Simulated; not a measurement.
## linear Pt chain: how converged is the conductance?

Wanted: the settings that a converged conductance needs.

Program: an electronic-structure code. Level of theory: DFT PBE, plane waves, PAW; relaxation of a chain's period, in the first sound run; inputs show where later runs differ. Results are calculated unless marked as measured.

This is a report of a sequence of runs, with most program output left out.

### Step 1. The starting structure

The cell holds 1 atom: 1 Pt. Its edges and angles: a = 7.500 Å, b = 7.500 Å, c = 2.530 Å, α = 90.0°, β = 90.0°, γ = 90.0°. Vacuum lies along a and b. The structure's axis is c.

### Step 2. Relaxing the period

Band widths follow the bond lengths, so the chain is relaxed first. The atoms and the third cell vector are free; the box across stays fixed as vacuum. Moments are seeded so that a magnetic state can form if it lies lower. A Fermi-Dirac smearing is set since the result may be a metal. The pressure printed is a third of the stress's trace over the whole box, vacuum included; only the stress along the axis is relaxed.

The input, input.yaml:

```yaml
crystal:
  lattice:
    - [7.5, 0.0, 0.0]
    - [0.0, 7.5, 0.0]
    - [0.0, 0.0, 2.5296]
  atoms:
    - { symbol: Pt, position: [0.5, 0.5, 0.0], spin: 0.6 }
magnetization:
  spin_polarized: true
kpoints:
  mp_grid: { grid: [1, 1, 32] }
scf:
  occupations: { method: fermi_dirac, width: 0.05 }
hamiltonian:
  xc: pbe
relax:
  cell: { fix: [a, b, alpha, beta, gamma] }
  max_steps: 60
```

The run is started by

```sh
> dft run input.yaml --threads 4 --pin off --max-ram 8192MiB --backend cpu --events-out ev --progress --plain --runs-dir out
```

The job ended after 7.6 s (4 threads of Arm Neoverse V1, shared host; peak memory 0.41 GiB).

Relaxation path:

```tsv
step	energy less that of the first step (eV)	largest force component (eV/Å)	pressure (GPa)	volume (Å³)
1	0.0000	0.0000	-1.94	142.29
2	-0.1833	0.0000	-0.87	135.35
3	-0.1956	0.0000	0.61	130.14
4	-0.2083	0.0000	-0.08	132.27
5*	-0.2070	0.0000	-0.08	132.27
```

Relaxation steps marked * repeat the geometry before them on a plane-wave basis chosen anew for their cell, so energy and pressure can jump there.

```tsv
cell as run	before	after	change
c (Å)	2.530	2.352	-7.0 %
```

Final coordinates:

```xyz
1
Lattice="7.5000 0.0000 0.0000 0.0000 7.5000 0.0000 0.0000 0.0000 2.3515" Properties=species:S:1:pos:R:3
Pt    3.7500    3.7500    0.0000
```

Numbers from this step:

```yaml
energy_at_zero_smearing: -12520.4145 eV
cell_length_along_the_wire: 2.352 Å
```

The cell's length comes to 2.352 Å with no moment.

### Step 3. The open system, lattice sites 14, setting base run

This step: DFT PBE, plane waves, PAW; transmission of a junction in a chain.

System of this step: linear Pt chain, one bond stretched by 0.9 Å. The cell holds 14 atoms: 14 Pt. Its edges and angles: a = 7.500 Å, b = 7.500 Å, c = 33.821 Å, α = 90.0°, β = 90.0°, γ = 90.0°. Vacuum lies along a and b. The structure's axis is c.

The base run has 14 atoms, a box of 7.5 Å, 420 eV and a smearing of 0.05 eV. The cell is read as a scatterer between two semi-infinite leads, named by two sites one period apart, and the states in its potential are matched to the leads' at each energy.

The input, input.yaml:

```yaml
crystal:
  lattice:
    - [7.5, 0.0, 0.0]
    - [0.0, 7.5, 0.0]
    - [0.0, 0.0, 33.8212265669]
  atoms:
    - { symbol: Pt, position: [0.5, 0.5, 0.0] }
    - { symbol: Pt, position: [0.5, 0.5, 0.069527821] }
    - { symbol: Pt, position: [0.5, 0.5, 0.139055642] }
    - { symbol: Pt, position: [0.5, 0.5, 0.208583463] }
    - { symbol: Pt, position: [0.5, 0.5, 0.278111284] }
    - { symbol: Pt, position: [0.5, 0.5, 0.347639104] }
    - { symbol: Pt, position: [0.5, 0.5, 0.417166925] }
    - { symbol: Pt, position: [0.5, 0.5, 0.513305254] }
    - { symbol: Pt, position: [0.5, 0.5, 0.582833075] }
    - { symbol: Pt, position: [0.5, 0.5, 0.652360896] }
    - { symbol: Pt, position: [0.5, 0.5, 0.721888716] }
    - { symbol: Pt, position: [0.5, 0.5, 0.791416537] }
    - { symbol: Pt, position: [0.5, 0.5, 0.860944358] }
    - { symbol: Pt, position: [0.5, 0.5, 0.930472179] }
kpoints:
  mp_grid: { grid: [1, 1, 4] }
scf:
  occupations: { method: fermi_dirac, width: 0.05 }
hamiltonian:
  xc: pbe
output:
  transmission:
    e_range: [-2, 2]
    de: 0.035
    kmesh: [1, 1]
    reduced_basis: true
    leads: [[13, 0]]
  write_potential: true
  write_density: true
  volumetric_format: npy
```

Run time: 69 s. Hardware: 4 threads; peak memory 3.7 GiB.

Numbers from this step:

```
energy at zero smearing                                      : -175284.4395 eV
transmission at the energy nearest the Fermi level, one spin : 1.996
channels at the energy nearest the Fermi level, one spin     : 4
step of the lead's Hamiltonian                               : 42 meV
conductance of the lead as this run defines it               : 4.000 G₀
conductance of the junction                                  : 1.968 G₀
```

The transmission, one spin by energy, zero at the Fermi level:

energy (eV), transmission, one spin and a bar from the least value:
```
   -2.000       0.49 
   -1.790       0.60 ##
   -1.615       0.67 ####
   -1.405       0.80 ######
   -1.195       0.91 ########
   -0.985       0.98 ##########
   -0.810       1.06 ###########
   -0.600       1.19 ##############
   -0.390       1.42 ###################
   -0.215       1.70 ########################
   -0.005       2.00 ##############################
    0.205       1.65 #######################
    0.415       1.32 #################
    0.590       1.18 ##############
    0.800       1.12 #############
    1.010       0.86 #######
    1.185       0.87 ########
    1.395       0.88 ########
    1.605       0.89 ########
    1.815       0.90 ########
```

The open channels of the lead, one spin by energy, zero at the Fermi level:

```tsv
energy (eV)	open channels of the lead, one spin
-2.00	3
-1.90	3
-1.79	4
-1.69	4
-1.58	6
-1.48	6
-1.37	6
-1.23	6
-1.12	6
-1.02	6
-0.92	6
-0.81	6
-0.70	6
-0.60	6
-0.49	4
-0.39	4
-0.28	4
-0.18	4
-0.07	4
-0.01	4
0.07	4
0.17	4
0.28	4
0.38	3
0.48	3
0.59	3
0.69	3
0.80	3
0.91	1
1.01	1
1.11	1
1.22	1
1.36	1
1.47	1
1.57	1
1.68	1
1.78	1
1.89	1
1.99	1
```

By hand: the program gives 2.7107 × 10^14 S/m² over the cell's cross-section of 56.25 Å² = 5.625 × 10^-19 m², so one cell conducts 1.525 × 10^-4 S. Divided by G0 = 2e²/h = 7.748 × 10^-5 S this is 1.97 G0, a resistance of 6.56 kΩ.

The conductance is 1.97 G₀, with 4 channels a spin open in the lead. The lead's Hamiltonian steps by 42.0 meV, which the program calls too much for a lead.

### Step 4. Transmission between the leads, lattice sites 8, k-mesh 1×1×7

System of this step: linear Pt chain, one bond stretched by 0.9 Å. The cell holds 8 atoms: 8 Pt. Cell: a = 7.500 Å, b = 7.500 Å, c = 19.712 Å, α = 90.0°, β = 90.0°, γ = 90.0°. Vacuum lies along a and b. The structure's axis is c.

From the base run, the number of lead atoms is changed: the potential has to level off between the scatterer and its image for the ends to act as leads. Against the base run, the mesh along the wire has 7 points against 4.

The input, input.yaml:

```yaml
crystal:
  lattice:
    - [7.5, 0.0, 0.0]
    - [0.0, 7.5, 0.0]
    - [0.0, 0.0, 19.7121294668]
  atoms:
    - { symbol: Pt, position: [0.5, 0.5, 0.0] }
    - { symbol: Pt, position: [0.5, 0.5, 0.119292854] }
    - { symbol: Pt, position: [0.5, 0.5, 0.238585708] }
    - { symbol: Pt, position: [0.5, 0.5, 0.357878562] }
    - { symbol: Pt, position: [0.5, 0.5, 0.522828584] }
    - { symbol: Pt, position: [0.5, 0.5, 0.642121438] }
    - { symbol: Pt, position: [0.5, 0.5, 0.761414292] }
    - { symbol: Pt, position: [0.5, 0.5, 0.880707146] }
kpoints:
  mp_grid: { grid: [1, 1, 7] }
scf:
  occupations: { method: fermi_dirac, width: 0.05 }
hamiltonian:
  xc: pbe
output:
  transmission:
    e_range: [-2, 2]
    de: 0.035
    kmesh: [1, 1]
    reduced_basis: true
    leads: [[7, 0]]
  write_potential: true
  write_density: true
  volumetric_format: npy
```

The job ended after 33 s (4 threads; peak memory 1.8 GiB; 1.9 min of CPU time).

The run finished; it serves as a test, and its numbers are not taken as the result.

### Step 5. Transmission, lattice sites 10, k-mesh 1×1×5

System of this step: linear Pt chain, one bond stretched by 0.9 Å. The cell holds 10 atoms: 10 Pt. Cell: a = 7.500 Å, b = 7.500 Å, c = 24.415 Å, α = 90.0°, β = 90.0°, γ = 90.0°. Vacuum lies along a and b. The structure's axis is c.

From the base run, the number of lead atoms is changed: the potential has to level off between the scatterer and its image for the ends to act as leads. Against the base run, the mesh along the wire has 5 points against 4.

The input, input.yaml:

```yaml
crystal:
  lattice:
    - [7.5, 0.0, 0.0]
    - [0.0, 7.5, 0.0]
    - [0.0, 0.0, 24.4151618335]
  atoms:
    - { symbol: Pt, position: [0.5, 0.5, 0.0] }
    - { symbol: Pt, position: [0.5, 0.5, 0.096313766] }
    - { symbol: Pt, position: [0.5, 0.5, 0.192627532] }
    - { symbol: Pt, position: [0.5, 0.5, 0.288941298] }
    - { symbol: Pt, position: [0.5, 0.5, 0.385255064] }
    - { symbol: Pt, position: [0.5, 0.5, 0.51843117] }
    - { symbol: Pt, position: [0.5, 0.5, 0.614744936] }
    - { symbol: Pt, position: [0.5, 0.5, 0.711058702] }
    - { symbol: Pt, position: [0.5, 0.5, 0.807372468] }
    - { symbol: Pt, position: [0.5, 0.5, 0.903686234] }
kpoints:
  mp_grid: { grid: [1, 1, 5] }
scf:
  occupations: { method: fermi_dirac, width: 0.05 }
hamiltonian:
  xc: pbe
output:
  transmission:
    e_range: [-2, 2]
    de: 0.035
    kmesh: [1, 1]
    reduced_basis: true
    leads: [[9, 0]]
  write_potential: true
  write_density: true
  volumetric_format: npy
```

Elapsed: 39 s, on 4 threads; peak memory 2.1 GiB.

The two runs compared:

```tsv
quantity	unsound run	this run	difference
transmission at the energy nearest the Fermi level, one spin	1.7014	1.9969	-0.296
step of the lead's Hamiltonian (meV)	42.1	109.3	-67.2
conductance of the junction (G₀)	1.6966	1.9891	-0.292
```

The two runs differ clearly in the step of the lead's Hamiltonian: 42.1 meV against 109 meV.

The conductance is 1.99 G₀, with 4 channels a spin open in the lead. The conductance lies +1.1 % from that of the first transmission run. The lead's Hamiltonian steps by 109.3 meV, which the program calls too much for a lead. The largest term of the program's error estimate is 15 %.

### Step 6. Transmission between the leads, lattice sites 22, k-mesh 1×1×3

System of this step: linear Pt chain, one bond stretched by 0.9 Å. The cell holds 22 atoms: 22 Pt. Cell: a = 7.500 Å, b = 7.500 Å, c = 52.633 Å, α = 90.0°, β = 90.0°, γ = 90.0°. Vacuum lies along a and b. The structure's axis is c.

From the base run, the number of lead atoms is changed: the potential has to level off between the scatterer and its image for the ends to act as leads. Against the base run, the mesh along the wire has 3 points against 4.

The input, input.yaml:

```yaml
crystal:
  lattice:
    - [7.5, 0.0, 0.0]
    - [0.0, 7.5, 0.0]
    - [0.0, 0.0, 52.6333560336]
  atoms:
    - { symbol: Pt, position: [0.5, 0.5, 0.0] }
    - { symbol: Pt, position: [0.5, 0.5, 0.044677299] }
    - { symbol: Pt, position: [0.5, 0.5, 0.089354598] }
    - { symbol: Pt, position: [0.5, 0.5, 0.134031897] }
    - { symbol: Pt, position: [0.5, 0.5, 0.178709196] }
    - { symbol: Pt, position: [0.5, 0.5, 0.223386495] }
    - { symbol: Pt, position: [0.5, 0.5, 0.268063794] }
    - { symbol: Pt, position: [0.5, 0.5, 0.312741093] }
    - { symbol: Pt, position: [0.5, 0.5, 0.357418392] }
    - { symbol: Pt, position: [0.5, 0.5, 0.402095691] }
    - { symbol: Pt, position: [0.5, 0.5, 0.44677299] }
    - { symbol: Pt, position: [0.5, 0.5, 0.508549711] }
    - { symbol: Pt, position: [0.5, 0.5, 0.55322701] }
    - { symbol: Pt, position: [0.5, 0.5, 0.597904309] }
    - { symbol: Pt, position: [0.5, 0.5, 0.642581608] }
    - { symbol: Pt, position: [0.5, 0.5, 0.687258907] }
    - { symbol: Pt, position: [0.5, 0.5, 0.731936206] }
    - { symbol: Pt, position: [0.5, 0.5, 0.776613505] }
    - { symbol: Pt, position: [0.5, 0.5, 0.821290804] }
    - { symbol: Pt, position: [0.5, 0.5, 0.865968103] }
    - { symbol: Pt, position: [0.5, 0.5, 0.910645402] }
    - { symbol: Pt, position: [0.5, 0.5, 0.955322701] }
kpoints:
  mp_grid: { grid: [1, 1, 3] }
scf:
  occupations: { method: fermi_dirac, width: 0.05 }
hamiltonian:
  xc: pbe
output:
  transmission:
    e_range: [-2, 2]
    de: 0.035
    kmesh: [1, 1]
    reduced_basis: true
    leads: [[21, 0]]
  write_potential: true
  write_density: true
  volumetric_format: npy
```

Elapsed: 2 min, on 4 threads; peak memory 5.7 GiB.

The conductance is 1.96 G₀, with 4 channels a spin open in the lead. The conductance lies -0.6 % from that of the first transmission run. The lead's Hamiltonian steps by 10.2 meV, which the program lets pass, though it counts in the error estimate.

### Step 7. Transmission, box width 5 Å

System of this step: linear Pt chain, one bond stretched by 0.9 Å. The cell holds 14 atoms: 14 Pt. Cell: a = 5.000 Å, b = 5.000 Å, c = 33.821 Å, α = 90.0°, β = 90.0°, γ = 90.0°. The structure's axis is c.

From the base run, the box is changed in width: a narrow box couples the chain to its images, a wide one costs plane waves.

The input, input.yaml:

```yaml
crystal:
  lattice:
    - [5.0, 0.0, 0.0]
    - [0.0, 5.0, 0.0]
    - [0.0, 0.0, 33.8212265669]
  atoms:
    - { symbol: Pt, position: [0.5, 0.5, 0.0] }
    - { symbol: Pt, position: [0.5, 0.5, 0.069527821] }
    - { symbol: Pt, position: [0.5, 0.5, 0.139055642] }
    - { symbol: Pt, position: [0.5, 0.5, 0.208583463] }
    - { symbol: Pt, position: [0.5, 0.5, 0.278111284] }
    - { symbol: Pt, position: [0.5, 0.5, 0.347639104] }
    - { symbol: Pt, position: [0.5, 0.5, 0.417166925] }
    - { symbol: Pt, position: [0.5, 0.5, 0.513305254] }
    - { symbol: Pt, position: [0.5, 0.5, 0.582833075] }
    - { symbol: Pt, position: [0.5, 0.5, 0.652360896] }
    - { symbol: Pt, position: [0.5, 0.5, 0.721888716] }
    - { symbol: Pt, position: [0.5, 0.5, 0.791416537] }
    - { symbol: Pt, position: [0.5, 0.5, 0.860944358] }
    - { symbol: Pt, position: [0.5, 0.5, 0.930472179] }
kpoints:
  mp_grid: { grid: [1, 1, 4] }
scf:
  occupations: { method: fermi_dirac, width: 0.05 }
hamiltonian:
  xc: pbe
output:
  transmission:
    e_range: [-2, 2]
    de: 0.035
    kmesh: [1, 1]
    reduced_basis: true
    leads: [[13, 0]]
  write_potential: true
  write_density: true
  volumetric_format: npy
```

Run time: 30 s. Hardware: 4 threads; peak memory 1.7 GiB; 1.9 min of CPU time.

The run finished; it serves as a test, and its numbers are not taken as the result.

Side by side:

```tsv
quantity	this run	sound run	difference
energy at zero smearing (eV)	-175291.22	-175284.44	-6.78
transmission at the energy nearest the Fermi level, one spin	2.0409	1.9959	0.0450
step of the lead's Hamiltonian (meV)	51.7	42	9.70
conductance of the lead as this run defines it (G₀)	4.0000	4.0000	5.6e-5
conductance of the junction (G₀)	2.0102	1.9679	0.0423
```

The two runs differ clearly in the step of the lead's Hamiltonian: 51.7 meV against 42 meV.

### Step 8. The open system, box width 6 Å

The cell differs from the one that the last finished run ended in (a 5.000 → 6.000 Å, b 5.000 → 6.000 Å).

input.yaml: that of step 7 with these lines changed.

```diff
@@ -2,4 +2,4 @@
   lattice:
-    - [5.0, 0.0, 0.0]
-    - [0.0, 5.0, 0.0]
+    - [6.0, 0.0, 0.0]
+    - [0.0, 6.0, 0.0]
     - [0.0, 0.0, 33.8212265669]
```

Run time: 48 s. Hardware: 4 threads; peak memory 2.5 GiB; 3 min of CPU time.

Transmission, one spin against energy, zero at the Fermi level:

```tsv
energy (eV)	transmission, one spin
-2.00	0.482
-1.90	0.527
-1.79	0.611
-1.69	0.624
-1.58	0.688
-1.48	0.756
-1.37	0.830
-1.23	0.892
-1.12	0.926
-1.02	0.967
-0.92	1.02
-0.81	1.07
-0.70	1.12
-0.60	1.20
-0.49	1.29
-0.39	1.42
-0.28	1.58
-0.18	1.77
-0.07	1.97
-0.01	2.03
0.07	1.95
0.17	1.72
0.28	1.60
0.38	1.36
0.48	1.24
0.59	1.16
0.69	1.12
0.80	1.12
0.91	0.861
1.01	0.864
1.11	0.868
1.22	0.872
1.36	0.879
1.47	0.884
1.57	0.889
1.68	0.895
1.78	0.900
1.89	0.906
1.99	0.911
```

The conductance is 2.00 G₀, with 4 channels a spin open in the lead. The conductance lies +1.5 % from that of the first transmission run. The cell's energy moves by -1.61 eV against the base run, a measure of how much the chain feels its images. The lead's Hamiltonian steps by 44.7 meV, which the program calls too much for a lead.

### Step 9. Transmission between the leads, box width 10 Å

The cell differs from that of the last finished run only in the vacuum's length (a 6.000 → 10.000 Å, b 6.000 → 10.000 Å).

input.yaml: that of step 8 with these lines changed.

```diff
@@ -2,4 +2,4 @@
   lattice:
-    - [6.0, 0.0, 0.0]
-    - [0.0, 6.0, 0.0]
+    - [10.0, 0.0, 0.0]
+    - [0.0, 10.0, 0.0]
     - [0.0, 0.0, 33.8212265669]
```

Elapsed: 2.8 min, on 4 threads; peak memory 6.3 GiB.

The conductance is 1.96 G₀, with 4 channels a spin open in the lead. The conductance lies -0.4 % from that of the first transmission run. The cell's energy moves by +0.22 eV against the base run, a measure of how much the chain feels its images. The lead's Hamiltonian steps by 41.7 meV, which the program calls too much for a lead.

### Step 10. Transmission, 14 atoms, cutoff 250 eV

From the base run, the cutoff is changed: it sets the number of plane waves, and with it time and memory. Against the base run, the cutoff is 250 eV against 420.

input.yaml: that of step 9 with these lines changed.

```diff
@@ -2,4 +2,4 @@
   lattice:
-    - [10.0, 0.0, 0.0]
-    - [0.0, 10.0, 0.0]
+    - [7.5, 0.0, 0.0]
+    - [0.0, 7.5, 0.0]
     - [0.0, 0.0, 33.8212265669]
@@ -36 +36,3 @@
   volumetric_format: npy
+basis:
+  ecutwfc: "250 eV"
```

Wall time 34 s (4 threads); peak memory 1.8 GiB; 2 min of CPU time.

The run finished; it serves as a test, and its numbers are not taken as the result.

Side by side:

```tsv
quantity	this run	sound run	difference
energy at zero smearing (eV)	-175263.76	-175284.44	20.7
transmission at the energy nearest the Fermi level, one spin	1.8969	1.9959	-0.0990
step of the lead's Hamiltonian (meV)	38.8	42	-3.20
conductance of the lead as this run defines it (G₀)	3.9999	4.0000	-7.3e-5
conductance of the junction (G₀)	1.8695	1.9679	-0.0984
```

One result that differs is the step of the lead's Hamiltonian, 38.8 meV against 42 meV.

### Step 11. The open system, 14 atoms, cutoff 330 eV

From the base run, the cutoff is changed: it sets the number of plane waves, and with it time and memory. Against the base run, the cutoff is 330 eV against 420.

input.yaml: that of step 10 with these lines changed.

```diff
@@ -37,2 +37,2 @@
 basis:
-  ecutwfc: "250 eV"
+  ecutwfc: "330 eV"
```

Elapsed: 55 s, on 4 threads; peak memory 2.6 GiB.

The conductance is 1.97 G₀, with 4 channels a spin open in the lead. The conductance lies -0.0 % from that of the first transmission run. The lead's Hamiltonian steps by 41.9 meV, which the program calls too much for a lead.

### Step 12. Transmission, 14 atoms, cutoff 550 eV

From the base run, the cutoff is changed: it sets the number of plane waves, and with it time and memory. Against the base run, the cutoff is 550 eV against 420.

input.yaml: that of step 11 with these lines changed.

```diff
@@ -37,2 +37,2 @@
 basis:
-  ecutwfc: "330 eV"
+  ecutwfc: "550 eV"
```

Wall time 1.7 min (4 threads); peak memory 5.3 GiB.

(Continued in part 2 of 2.)

[Logs are printed without paths, hosts, clocks, repeated set-up lines and the standing remarks that a program may print on its own settings, such as how far it seeks lower states.]

[Hosts, paths, dates, database ids (printed as entryN), source tags and the programs' standing remarks are cut or masked in the printed files.]
